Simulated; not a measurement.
# Magnetic state of 1 ML Cr on Pd(001), 2 substrate layers from several starts, part 2 of 2

Aim: find out whether 1 ML Cr on Pd(001), 2 substrate layers carries moments, and which collinear order costs least.

Plane-wave spin-polarised DFT; first run at PBEsol; each input names its own settings.

So far, largest site moment (μB): step 4 (order 1, typed as ferro +) 3.32.

### 5. Run 2 (antiferro q=(1/2,1/2,0) +−)

Level of this step: PBEsol; plane-wave spin-polarised DFT, collinear, PAW, self-consistent single point; PAW set soft_1.

Wavevectors q are in fractions of the reciprocal vectors of the first cell as typed.

Now an order with opposed moments, at the same cutoff and smearing.

This order needs a doubled cell of 6 atoms.

input.yaml reads:

```yaml
crystal:
  lattice:
    - [5.505534, 0.0, 0.0]
    - [2.752767, 2.752767, 0.0]
    - [0.0, 0.0, 17.754126]
  atoms:
    - { symbol: Pd, position: [0.0, 0.0, 0.39585517] }
    - { symbol: Pd, position: [0.5, 0.0, 0.39585517] }
    - { symbol: Pd, position: [0.0, 0.5, 0.50638795] }
    - { symbol: Pd, position: [0.5, 0.5, 0.50638795] }
    - { symbol: Cr, position: [0.0, 0.0, 0.60166788], spin: 2.5 }
    - { symbol: Cr, position: [0.5, 0.0, 0.60166788], spin: -2.5 }
magnetization:
  spin_polarized: true
kpoints:
  mp_grid: { grid: [8, 16, 1] }
hamiltonian:
  xc: pbesol
  pseudopotentials: { kind: paw, paw: { folder: soft_1 }, xc_functional: pbe }
scf:
  occupations: { method: fermi_dirac, width: 0.05 }
  lower_state_search: "off"
checkpoint:
  write: ground.run
  compress: false
  write_wavefunctions: false
  write_every: 100000
output:
  write_density: true
  write_potential: true
  elf: true
  volumetric_format: npy
```

Command:

```console
$ dft run input.yaml --threads 4 --pin off --max-ram 8192MiB --backend cpu --events-out ev --progress --plain --runs-dir out
```

Numbers of over 12 decimals in the logs are rounded to 6 here.

The program printed:

```text
[...]
Crystal: 6 atoms, lattice volume = 269.072 Å³
Basis set: ecut = 420 eV, 5275 PW (Γ)
Bands: 63, of which v1, the nominal top of the filled ones, is band 50 counted from 1 (49 counted from 0)
Symmetry: 8 space group operations
[...]
k-points: 25 of 128
[...]
Starting moments: Σ|m| = 5 μB on 2 of 6 sites
Starting magnetic order: antiferromagnet; a translation exchanges its spin sublattices: spin-degenerate at every k-point
[...]
SCF iter   1: F=—  HF=-34329.256533 eV  |F-HF|=—  |Δ(HF+E_count)|=         —  Δρ=6.84e-2 (↑6.84e-2 ↓6.84e-2)  dr2=1.76e2  dr2_m=3.14e-1  M=0.000 μB ∫|m|=5.466 μB  β_m=1.00  ethr=3.10e-3  ⟨swp⟩=8.4  Hψ=6826  notcnv=0  defer=5
[...]
SCF iter  15: F=-34320.503860 eV  HF=-34320.503860 eV  |F-HF|=3.74e-8  |Δ(HF+E_count)|=   1.19e-6  Δρ=1.92e-6 (↑1.92e-6 ↓1.91e-6)  dr2=4.18e-8  dr2_m=2.67e-9  M=0.000 μB ∫|m|=7.069 μB  ethr=1.00e-10  ⟨swp⟩=12.6  Hψ=4952  notcnv=0
SCF 1 converged in 15 iterations: F = -34320.503860 eV  dr2 = 4.18e-8
[...]
WARN: The output density's exchange-correlation potential varies sharply where the density is thin. Do not read a vacuum level from v_tot or v_xc, or from such a field of the output density. On a cell that repeats whose density bears no net charge and no dipole along the vacuum's axis use v_es (v_loc + v_h of the components); under efield.dipole_correction with no amplitude use v_es + v_field, which holds any externa [...]
SCF converged after 15 iterations
Magnetization: 0.0000 μB (50.0000 up, 50.0000 down)
Absolute magnetization: 7.1098 μB (∫|ρ↑−ρ↓|, with the PAW one-centre terms)
[...]
Per-site moments (μB) at R_I (Å): [(0.0053508, 1.1355163875), (-0.0053508, 1.1355163875), (-3.4068715988818147e-16, 1.063771), (2.489109018251616e-16, 1.063771), (3.084355, 1.063771), (-3.084355, 1.063771)]
Free energy (F): -34320.503860 eV
[...]
Internal energy: -34320.433272 eV  (E = F + TS)
E sigma→0 (E₀):  -34320.468566 eV
Entropy (-TS):   -0.070588 eV (-11.765 meV/atom)
Fermi energy:    2.735990 eV
[...]
--- Band table (eV; the first three rows and the last of 50) ---
  k-point 0 ↑: bands = [... 46 lower, 2.6537, 2.6894, 2.7497, 2.7497, 3.0278, 3.4588, 4.7985, 5.1030, ... 9 higher]
  k-point 1 ↑: bands = [... 46 lower, 2.5707, 2.5918, 2.6715, 2.7902, 3.1585, 3.3106, 4.7403, 5.0376, ... 9 higher]
  k-point 2 ↑: bands = [... 46 lower, 2.4227, 2.4449, 2.5770, 2.7579, 2.9165, 3.4375, 4.7409, 4.9166, ... 9 higher]
  k-point 24 ↓: bands = [... 46 lower, 2.0321, 2.1324, 2.1836, 2.3812, 2.7791, 3.2332, 3.2504, 4.4577, ... 9 higher]
```

Wall time 15 s (4 threads of Arm Neoverse V2, shared host); peak memory 1.2 GiB.

Site moment by atom:

```
atom  site moment (μB)
 Pd1              0.01
 Pd2             -0.01
 Pd3              0.00
 Pd4              0.00
 Cr5              3.08
 Cr6             -3.08
```

The run ends antiferromagnetic, with moments up to 3.08 μB, 96.5 meV an atom below the first run in free energy.

### 6. Start 3: antiferro q=(0,1/2,0) +−

A self-consistent run from these starting moments shows which magnetic state they lead to.

This order needs a doubled cell of 6 atoms.

This run holds the same structure in another cell (a 5.506 → 2.753 Å, b 3.893 → 5.506 Å, γ 45.0 → 90.0°).

input.yaml, the sections that differ from step 5:

```yaml
crystal:
  lattice:
    - [2.752767, 0.0, 0.0]
    - [0.0, 5.505534, 0.0]
    - [0.0, 0.0, 17.754126]
  atoms:
    - { symbol: Pd, position: [0.0, 0.0, 0.39585517] }
    - { symbol: Pd, position: [0.0, 0.5, 0.39585517] }
    - { symbol: Pd, position: [0.5, 0.25, 0.50638795] }
    - { symbol: Pd, position: [0.5, 0.75, 0.50638795] }
    - { symbol: Cr, position: [0.0, 0.0, 0.60166788], spin: 2.5 }
    - { symbol: Cr, position: [0.0, 0.5, 0.60166788], spin: -2.5 }
kpoints:
  mp_grid: { grid: [16, 8, 1] }
# magnetization, hamiltonian, scf, checkpoint: as in step 5
# output: removed
```

The program printed:

```text
[...]
Crystal: 6 atoms, lattice volume = 269.072 Å³
Basis set: ecut = 420 eV, 5269 PW (Γ)
Bands: 63, of which v1, the nominal top of the filled ones, is band 50 counted from 1 (49 counted from 0)
Symmetry: 4 space group operations
[...]
k-points: 45 of 128
[...]
Starting moments: Σ|m| = 5 μB on 2 of 6 sites
[...]
Per-site moments (μB) at R_I (Å): [(0.102618, 1.1355163875), (-0.102618, 1.1355163875), (1.130165091879279e-16, 1.063771), (2.11429217453126e-17, 1.063771), (3.174122, 1.063771), (-3.174122, 1.063771)]
Free energy (F): -34320.428998 eV
[...]
Internal energy: -34320.360435 eV  (E = F + TS)
E sigma→0 (E₀):  -34320.394716 eV
Entropy (-TS):   -0.068563 eV (-11.427 meV/atom)
Fermi energy:    2.731547 eV
[...]
[key lines of the parts left out:]
SCF converged after 15 iterations
Magnetization: 0.0000 μB (50.0000 up, 50.0000 down)
```

It took 16 s on 4 threads; peak memory 1.2 GiB.

Site moment by atom:

```
atom  site moment (μB)
 Pd1              0.10
 Pd2             -0.10
 Pd3              0.00
 Pd4              0.00
 Cr5              3.17
 Cr6             -3.17
```

The run ends antiferromagnetic, with moments up to 3.17 μB, 84.0 meV an atom below the first run in free energy.

### 7. Energies of the orders

Lowest of the starts tried; no proof of the ground state. Ranking, by row:

```
               typed order        final state  order kept  energy over the lowest (meV an atom)  energy (meV a magnetic atom)  largest moment (μB)  net moment (μB a cell)  atoms
antiferro q=(1/2,1/2,0) +-  antiferromagnetic         yes                                     0                             0                3.084                       0      6
  antiferro q=(0,1/2,0) +-  antiferromagnetic         yes                                 12.48                         37.43                3.174                       0      6
                   ferro +      ferromagnetic         yes                                 96.49                         289.5                3.322                   4.074      3
```

### 8. Check by the couplings

Couplings from a run on the lowest state (constrained moments), the nearest shells, then any above a tenth of the largest J:

```
 pair  distance (Å)  mean J (meV)  range within the shell (meV)
Cr–Cr          2.75         -26.7                             0
Cr–Cr          3.89         -14.7                             0
Cr–Cr          5.51          3.19                             0
Cr–Cr          6.16          1.74                             0
Cr–Cr          7.79          1.89                             0
```

With E = −Σ J e·e over ordered pairs, summed pair by pair out to 8.26 Å, the orders cost (meV a magnetic atom):

```
               typed order  self-consistent  from the couplings
antiferro q=(1/2,1/2,0) +-              0.0                 0.0
  antiferro q=(0,1/2,0) +-             37.4               -25.1
                   ferro +            289.5               184.6
```

### 9. Outcome

| Quantity | Value |
| --- | --- |
| lowest state found | antiferromagnetic (typed antiferro q=(1/2,1/2,0) +−) |
| largest site moment in that state | 3.08 μB |
| net moment a cell in that state | 0 μB |
| next state | antiferromagnetic, 37.4 meV a magnetic atom higher |

In words: Of the runs that finished, the antiferromagnetic state from the start «antiferro q=(1/2,1/2,0) +−» lies lowest, with moments up to 3.08 μB, 37 meV a magnetic atom below the next, another antiferromagnetic state. A coupling run on the lowest state with moments reads a negative rotation (-32 meV a cell at q = (0.00, -0.50, 0.00) of its cell, a point of a coarse mesh), so another order, collinear or not, may lie lower; for orders in the ranking the self-consistent energies outweigh this reading. The couplings rank the orders otherwise than the self-consistent runs; why was not tested.

**Limits.** Only free energies at a smearing of 0.05 eV are compared; with states at the Fermi level the differences shift at zero width. Only 3 distinct end states were reached, which is no proof of the ground state: further patterns and wavevectors are not in the ranking. The program's own search for lower states was off in the run that this rests on.

[Logs and program files are shortened in this print: banners, set-up blocks, solver, clock and traceback lines can be left out without a mark of their own.]

[Logs are printed without paths, hosts, clocks, repeated set-up lines and the standing remarks that a program may print on its own settings, such as how far it seeks lower states.]

[Hosts, paths, dates, database ids (printed as entryN), source tags and the programs' standing remarks are cut or masked in the printed files.]

[Where a cell is said to come from a database of computed structures, the database is the Materials Project.]
